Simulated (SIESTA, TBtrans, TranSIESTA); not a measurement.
# Transport through Pt(111) with the stacking steps -, first of a series, part 4 of 4

How does the conductance change along a series of junctions, the first being Pt(111) with the stacking steps -? The current runs along the third cell vector; the first and last atoms are layers of the leads.

SIESTA 5.4.2, TranSIESTA 5.4.2 and TBtrans 5.4.2; PBE, numerical atomic orbitals (DZP), PseudoDojo norm-conserving files converted to PSML; Green functions with half-infinite leads (the session's first sound run).

So far, conductance (G₀): step 4 (T(E) at 0 V, 14 atoms, case reversed stacking steps 1) 1.18; step 6 (16 atoms, case reversed stacking steps 2) 1.20; step 8 (15 atoms, case reversed stacking steps 3) 1.26; step 10 (17 atoms, case reversed stacking steps 4) 1.18; step 12 (19 atoms, case reversed stacking steps 5) 1.21.

### 14. Transmission at zero bias, 20 atoms, case reversed stacking steps 7

This step: PBE, numerical atomic orbitals (DZP), PseudoDojo norm-conserving files converted to PSML; open system by non-equilibrium Green functions (TBtrans 5.4.2).

The input, TBT.fdf:

```
TS.Voltage 0 eV
%block TBT.k
  18 0 0 0.0
  0 18 0 0.0
  0 0 1 0.0
%endblock TBT.k
%block TBT.Contour.line
  from -1.02 eV to 1.02 eV
  delta 0.04 eV
  method mid-rule
%endblock TBT.Contour.line
TBT.T.Bulk true
TBT.DOS.Gf true
TBT.T.Eig 0
TBT.Elecs.Eta 0.0001 eV
%include DEV.fdf
```

Command:

```sh
OMP_NUM_THREADS=1 mpirun -n 4 tbtrans TBT.fdf > s5.tbt0.out
```

The log of the run:

```text
[set-up: chosen lines alone; mixer, timer, moment and ruler lines and repeats of a warning are left out throughout]
                           *  WELCOME TO TBtrans  *
reinit: Reading from file TBT.fdf
reinit: System Label: DEV
tbt: Number of transport k-points = 164
tbt: Electronic temperature (reference)             =  300.0000 K
tbt: No applied bias
tbt:           >> Electrodes <<
tbt: >> Left
tbt:   Chemical shift                               =    0.000000 eV
tbt:   Electronic temperature                       =  300.000000 K
[...]
tbt:   Electronic temperature                       =  300.000000 K
tbt:   Electrode self-energy imaginary Eta          =  0.1000E-03 eV
ts:              >> TBtrans contour <<
 Left principal cell is perfect!
 Right principal cell is perfect!
Region (14): [A]-device
  [ 4 -- 17 ]
  [ 1 -- 3 ]
  [ 4 -- 5 ]
  [ 18 -- 20 ]
  [ 16 -- 17 ]
Region (8): [TRI] device region
tbt: [memory] sum of electrode and sparse: 6.534 MB
tbt: Estimated file size of DEV.TBT.nc: 12.230 MB
[...]
Currents (ensure entire Fermi function window):
Left -> Right, V [V] / I [A]:  0.00000     V /  0.00000     A
Left -> Right, V [V] / P [W]:  0.00000     V /  0.00000     W
```

It took 62 s on 4 MPI ranks of Arm Neoverse V1, shared host; peak memory 0.21 GiB.

One spin. Transmission against energy, zero at the Fermi level:

| energy (eV) | transmission |
| --- | --- |
| -1.000 | 1.19 |
| -0.960 | 1.26 |
| -0.880 | 1.24 |
| -0.840 | 1.23 |
| -0.800 | 1.17 |
| -0.720 | 1.19 |
| -0.680 | 1.21 |
| -0.640 | 1.25 |
| -0.560 | 1.35 |
| -0.520 | 1.41 |
| -0.440 | 1.42 |
| -0.400 | 1.45 |
| -0.360 | 1.45 |
| -0.280 | 1.67 |
| -0.240 | 1.73 |
| -0.200 | 1.67 |
| -0.120 | 1.37 |
| -0.080 | 1.28 |
| -0.040 | 1.21 |
| 0.000 | 1.15 |
| 0.040 | 1.12 |
| 0.080 | 1.07 |
| 0.120 | 0.896 |
| 0.200 | 0.719 |
| 0.240 | 0.646 |
| 0.280 | 0.580 |
| 0.360 | 0.529 |
| 0.400 | 0.546 |
| 0.440 | 0.536 |
| 0.520 | 0.522 |
| 0.560 | 0.522 |
| 0.640 | 0.550 |
| 0.680 | 0.563 |
| 0.720 | 0.557 |
| 0.800 | 0.546 |
| 0.840 | 0.590 |
| 0.880 | 0.592 |
| 0.960 | 0.609 |
| 1.000 | 0.642 |

The conductance is 1.16 G0, 1.4 % under that of the case reversed stacking steps 1. Per area that is a resistance of 7.6e-4 Ω µm², or 0.257 fΩ m² once the contact resistance of the lead's 1.758 channels (thermal mean) is taken off.

### 15. The junction at zero bias, 22 atoms, case reversed stacking steps 8

This step: PBE, numerical atomic orbitals (DZP), PseudoDojo norm-conserving files converted to PSML; open system by non-equilibrium Green functions (TranSIESTA 5.4.2).

System of this step: Pt(111) with the stacking steps - - - - - - - -. The cell holds 22 atoms: 22 Pt. Cell: a = 2.807 Å, b = 2.807 Å, c = 50.426 Å, α = 90.0°, β = 90.0°, γ = 60.0°. Regions: left electrode layer, 3 atoms (3 Pt); scattering region, 16 atoms (16 Pt); right electrode layer, 3 atoms (3 Pt). The structure's axis is c.

Changed here: reversed stacking steps 8.

The input, DEV.fdf:

```
SystemLabel DEV
NumberOfAtoms 22
NumberOfSpecies 1
%block ChemicalSpeciesLabel
  1 78 Pt
%endblock ChemicalSpeciesLabel
LatticeConstant 1.0 Ang
%block LatticeVectors
  2.807214 0.000000 0.000000
  1.403607 2.431119 0.000000
  0.000000 0.000000 50.425773
%endblock LatticeVectors
AtomicCoordinatesFormat Ang
%block AtomicCoordinatesAndAtomicSpecies
  0.000000 0.000000 1.146040 1
  1.403607 0.810373 3.438121 1
  2.807214 1.620746 5.730201 1
  0.000000 0.000000 8.022282 1
  1.403607 0.810373 10.314363 1
  2.807214 1.620746 12.606443 1
  1.403607 0.810373 14.898524 1
  0.000000 0.000000 17.190604 1
  2.807214 1.620746 19.482685 1
  1.403607 0.810373 21.774765 1
  0.000000 0.000000 24.066846 1
  2.807214 1.620746 26.358927 1
  1.403607 0.810373 28.651007 1
  0.000000 0.000000 30.943088 1
  1.403607 0.810373 33.235168 1
  2.807214 1.620746 35.527249 1
  0.000000 0.000000 37.819329 1
  1.403607 0.810373 40.111410 1
  2.807214 1.620746 42.403491 1
  0.000000 0.000000 44.695571 1
  1.403607 0.810373 46.987652 1
  2.807214 1.620746 49.279732 1
%endblock AtomicCoordinatesAndAtomicSpecies
XC.Functional GGA
XC.Authors PBE
PAO.BasisSize DZP
PAO.EnergyShift 0.01 Ry
PAO.SplitNorm 0.15
Mesh.Cutoff 300 Ry
ElectronicTemperature 300 K
Spin non-polarized
MaxSCFIterations 200
SCF.MustConverge true
SCF.DM.Tolerance 0.002
SCF.H.Tolerance 0.03 eV
TS.SCF.DM.Tolerance 0.0001
TS.SCF.H.Tolerance 2.205e-04 Ry
SCF.Mixer.Method Pulay
SCF.Mixer.Weight 0.05
SCF.Mixer.History 10
WriteMullikenPop 1
%block kgrid.MonkhorstPack
  10 0 0 0.0
  0 10 0 0.0
  0 0 2 0.0
%endblock kgrid.MonkhorstPack
%block TS.Elecs
  Left
  Right
%endblock TS.Elecs
%block TS.Elec.Left
  HS ELEC.TSHS
  DM-init bulk
  chemical-potential Left
  semi-inf-direction -A3
  electrode-position 1
  bulk true
  Eta 0.0001 eV
  Out-of-core true
  tbt.Out-of-core false
%endblock TS.Elec.Left
%block TS.Elec.Right
  HS ELEC.TSHS
  DM-init bulk
  chemical-potential Right
  semi-inf-direction +A3
  electrode-position end -1
  bulk true
  Eta 0.0001 eV
  Out-of-core true
  tbt.Out-of-core false
%endblock TS.Elec.Right
%block TS.ChemPots
  Left
  Right
%endblock TS.ChemPots
%block TS.ChemPot.Left
  mu V/2
  contour.eq
    begin
      C-Left
      T-Left
    end
%endblock TS.ChemPot.Left
%block TS.Contour.C-Left
  part circle
  from -120.0 eV + V/2 to -10 kT + V/2
  points 40
  method g-legendre
%endblock TS.Contour.C-Left
%block TS.Contour.T-Left
  part tail
  from prev to inf
  points 10
  method g-fermi
%endblock TS.Contour.T-Left
%block TS.ChemPot.Right
  mu -V/2
  contour.eq
    begin
      C-Right
      T-Right
    end
%endblock TS.ChemPot.Right
%block TS.Contour.C-Right
  part circle
  from -120.0 eV - V/2 to -10 kT - V/2
  points 40
  method g-legendre
%endblock TS.Contour.C-Right
%block TS.Contour.T-Right
  part tail
  from prev to inf
  points 10
  method g-fermi
%endblock TS.Contour.T-Right
TS.Elecs.Neglect.Principal true
TS.Contours.Eq.Pole 2.5 eV
%block TS.Contours.nEq
  neq
%endblock TS.Contours.nEq
%block TS.Contour.nEq.neq
  part line
  from -|V|/2 - 5 kT to |V|/2 + 5 kT
  delta 0.02 eV
  method mid-rule
%endblock TS.Contour.nEq.neq
Diag.ParallelOverK true
SaveElectrostaticPotential true
DM.UseSaveDM true
SolutionMethod transiesta
TS.Voltage 0 eV
TS.SCF.dQ.Converge false
TS.Contours.nEq.Eta 0.005 eV
```

Command:

```sh
OMP_NUM_THREADS=1 mpirun -n 4 siesta DEV.fdf > s6.scf0.out
```

The log of the run:

```text
[...]
initatomlists: Number of atoms, orbitals, and projectors:     22   418   704
siesta: k-grid: Number of k-points = 116
ts: Voltage                                         =    0.0000 Volts
Attempting to read DM, EDM from TSDE file... Failed...
Attempting to read DM from file... Failed...
InitMesh: MESH = 30 x 30 x 540 = 486000
[...]
iscf     Eharris(eV)        E_KS(eV)     FreeEng(eV)     dDmax    Ef(eV) dHmax(eV)
[...]
ts-scf:   27   -85516.241677   -85516.240910   -85516.240910  0.000029 -3.297501  0.004840
[...]
ts-scf:   29   -85516.261965   -85516.253431   -85516.253431  0.000177 -3.297501  0.003503
ts-q:   287.522    53.522     0.479    53.522     0.478  0.871E-03
ts-scf:   30   -85516.261913   -85516.257611   -85516.257611  0.000068 -3.297501  0.002042
[...]
SCF Convergence by DM+H criterion
max |DM_out - DM_in|         :     0.0000684699
max |H_out - H_in|      (eV) :     0.0020422453
     Q(TS) - Q(dev)          :     0.0008712661
SCF cycle converged after 30 iterations
Total charge                  [Q]  :    396.00087
Excess charge                [dQ]  :  8.71266E-04
siesta:         Total =  -78154.436165
siesta:         Fermi =      -3.297501
Job completed
```

Run time: 8.3 min. Hardware: 4 MPI ranks; peak memory 1.1 GiB.

The open region is not held to a fixed charge; it ends 8.7e-4 electron over neutrality, which is small.

### 16. Transmission at zero bias, 22 atoms, case reversed stacking steps 8

This step: PBE, numerical atomic orbitals (DZP), PseudoDojo norm-conserving files converted to PSML; open system by non-equilibrium Green functions (TBtrans 5.4.2).

TBT.fdf is that of step 14.

Command:

```sh
OMP_NUM_THREADS=1 mpirun -n 4 tbtrans TBT.fdf > s6.tbt0.out
```

The log of the run:

```text
[set-up: chosen lines alone; mixer, timer, moment and ruler lines and repeats of a warning are left out throughout]
                           *  WELCOME TO TBtrans  *
reinit: Reading from file TBT.fdf
reinit: System Label: DEV
tbt: Number of transport k-points = 164
tbt: Electronic temperature (reference)             =  300.0000 K
tbt: No applied bias
tbt:           >> Electrodes <<
tbt: >> Left
tbt:   Chemical shift                               =    0.000000 eV
tbt:   Electronic temperature                       =  300.000000 K
[...]
tbt:   Electronic temperature                       =  300.000000 K
tbt:   Electrode self-energy imaginary Eta          =  0.1000E-03 eV
ts:              >> TBtrans contour <<
 Left principal cell is perfect!
 Right principal cell is perfect!
Region (16): [A]-device
  [ 4 -- 19 ]
  [ 1 -- 3 ]
  [ 4 -- 5 ]
  [ 20 -- 22 ]
  [ 18 -- 19 ]
Region (9): [TRI] device region
tbt: [memory] sum of electrode and sparse: 7.085 MB
tbt: Estimated file size of DEV.TBT.nc: 13.443 MB
[...]
Currents (ensure entire Fermi function window):
Left -> Right, V [V] / I [A]:  0.00000     V /  0.00000     A
Left -> Right, V [V] / P [W]:  0.00000     V /  0.00000     W
```

Elapsed: 57 s, on 4 MPI ranks; peak memory 0.22 GiB.

One spin. Table of transmission by energy, zero at the Fermi level:

| energy (eV) | transmission |
| --- | --- |
| -1.000 | 1.22 |
| -0.920 | 1.22 |
| -0.800 | 1.22 |
| -0.720 | 1.17 |
| -0.600 | 1.29 |
| -0.520 | 1.38 |
| -0.440 | 1.45 |
| -0.320 | 1.50 |
| -0.280 | 1.65 |
| -0.240 | 1.64 |
| -0.160 | 1.46 |
| -0.040 | 1.31 |
| 0.000 | 1.13 |
| 0.040 | 1.14 |
| 0.160 | 0.697 |
| 0.240 | 0.660 |
| 0.320 | 0.573 |
| 0.440 | 0.537 |
| 0.520 | 0.530 |
| 0.600 | 0.536 |
| 0.720 | 0.564 |
| 0.800 | 0.551 |
| 0.920 | 0.580 |
| 0.960 | 0.653 |
| 1.000 | 0.618 |

The conductance is 1.18 G0, within 0.5 % of that of the case reversed stacking steps 1. Per area that is a resistance of 7.5e-4 Ω µm², or 0.247 fΩ m² once the contact resistance of the lead's 1.758 channels (thermal mean) is taken off.

### 17. Comparing the runs

The runs compared:

| case | conductance (G₀) |
| --- | --- |
| reversed stacking steps 1 | 1.178 |
| reversed stacking steps 2 | 1.201 |
| reversed stacking steps 3 | 1.264 |
| reversed stacking steps 4 | 1.180 |
| reversed stacking steps 5 | 1.210 |
| reversed stacking steps 7 | 1.161 |
| reversed stacking steps 8 | 1.177 |

The runs together. Table of transmission by energy, zero at the Fermi level:

| energy (eV) | reversed stacking steps 1 | reversed stacking steps 2 | reversed stacking steps 3 | reversed stacking steps 5 | reversed stacking steps 7 | reversed stacking steps 8 |
| --- | --- | --- | --- | --- | --- | --- |
| -1.000 | 1.27 | 1.29 | 1.35 | 1.22 | 1.19 | 1.22 |
| -0.920 | 1.27 | 1.25 | 1.34 | 1.22 | 1.24 | 1.22 |
| -0.800 | 1.22 | 1.23 | 1.24 | 1.23 | 1.17 | 1.22 |
| -0.680 | 1.17 | 1.30 | 1.20 | 1.22 | 1.21 | 1.17 |
| -0.600 | 1.33 | 1.36 | 1.26 | 1.30 | 1.33 | 1.29 |
| -0.520 | 1.42 | 1.48 | 1.37 | 1.42 | 1.41 | 1.38 |
| -0.400 | 1.50 | 1.59 | 1.42 | 1.55 | 1.45 | 1.53 |
| -0.280 | 1.65 | 1.71 | 1.55 | 1.66 | 1.67 | 1.65 |
| -0.240 | 1.69 | 1.70 | 1.57 | 1.64 | 1.73 | 1.64 |
| -0.200 | 1.63 | 1.64 | 1.54 | 1.58 | 1.67 | 1.57 |
| -0.120 | 1.30 | 1.38 | 1.38 | 1.34 | 1.37 | 1.37 |
| 0.000 | 1.16 | 1.15 | 1.26 | 1.19 | 1.15 | 1.13 |
| 0.120 | 0.934 | 0.990 | 0.898 | 0.914 | 0.896 | 0.873 |
| 0.200 | 0.752 | 0.819 | 0.732 | 0.676 | 0.719 | 0.655 |
| 0.280 | 0.646 | 0.735 | 0.627 | 0.611 | 0.580 | 0.580 |
| 0.400 | 0.563 | 0.585 | 0.549 | 0.550 | 0.546 | 0.563 |
| 0.520 | 0.547 | 0.551 | 0.558 | 0.545 | 0.522 | 0.530 |
| 0.600 | 0.547 | 0.558 | 0.579 | 0.529 | 0.525 | 0.536 |
| 0.680 | 0.543 | 0.570 | 0.568 | 0.547 | 0.563 | 0.560 |
| 0.800 | 0.554 | 0.596 | 0.572 | 0.549 | 0.546 | 0.551 |
| 0.920 | 0.637 | 0.620 | 0.592 | 0.573 | 0.571 | 0.580 |
| 0.960 | 0.669 | 0.650 | 0.585 | 0.584 | 0.609 | 0.653 |
| 1.000 | 0.629 | 0.640 | 0.601 | 0.605 | 0.642 | 0.618 |

### 18. Trend over the series

This step: conductance over a series of junctions (SIESTA post-processed).

The members are gathered to read the trend.

The conductance by reversed stacking steps:

| reversed stacking steps | conductance (G0 = 2e²/h, a cell) |
| --- | --- |
| 1.00 | 1.18 |
| 2.00 | 1.20 |
| 3.00 | 1.26 |
| 4.00 | 1.18 |
| 5.00 | 1.21 |
| 7.00 | 1.16 |
| 8.00 | 1.18 |

### 19. Results

```yaml
conductance_reversed_stacking_steps_1: 1.18 G₀
conductance_reversed_stacking_steps_8: 1.18 G₀
```

What this shows: The conductance goes from 1.18 to 1.18 G0 as the reversed stacking steps goes from 1 to 8, not monotonically: its largest value, 1.26 G0, lies at 3 and its least, 1.16 G0, at 7. In the case reversed stacking steps 1 the junction passes 67 % of what the lead's channels allow. The geometry stands as built, unrelaxed. In the case reversed stacking steps 8 T(E) doesn't run one way near the Fermi level; it lies from 0.98 to 1.4 within 0.08 eV. The transverse mesh and the energy step were not refined, so the conductance is not shown to be converged. TranSIESTA warns that the electrodes have fewer than the 20 k-points along the current that it recommends. Spin-orbit coupling is left out. Of the session's 25 records, 9 are not shown: repeated electrode runs and relaxations, cycles of the same form as earlier ones, some side tests of settings, or summaries that rest on unsound runs.

[Logs are printed without paths, hosts, clocks, repeated set-up lines and the standing remarks that a program may print on its own settings, such as how far it seeks lower states.]

[Hosts, paths, dates, database ids (printed as entryN), source tags and the programs' standing remarks are cut or masked in the printed files.]

[The hand estimate by Mott's formula is printed only where it lies within 25 % of the full integral.]
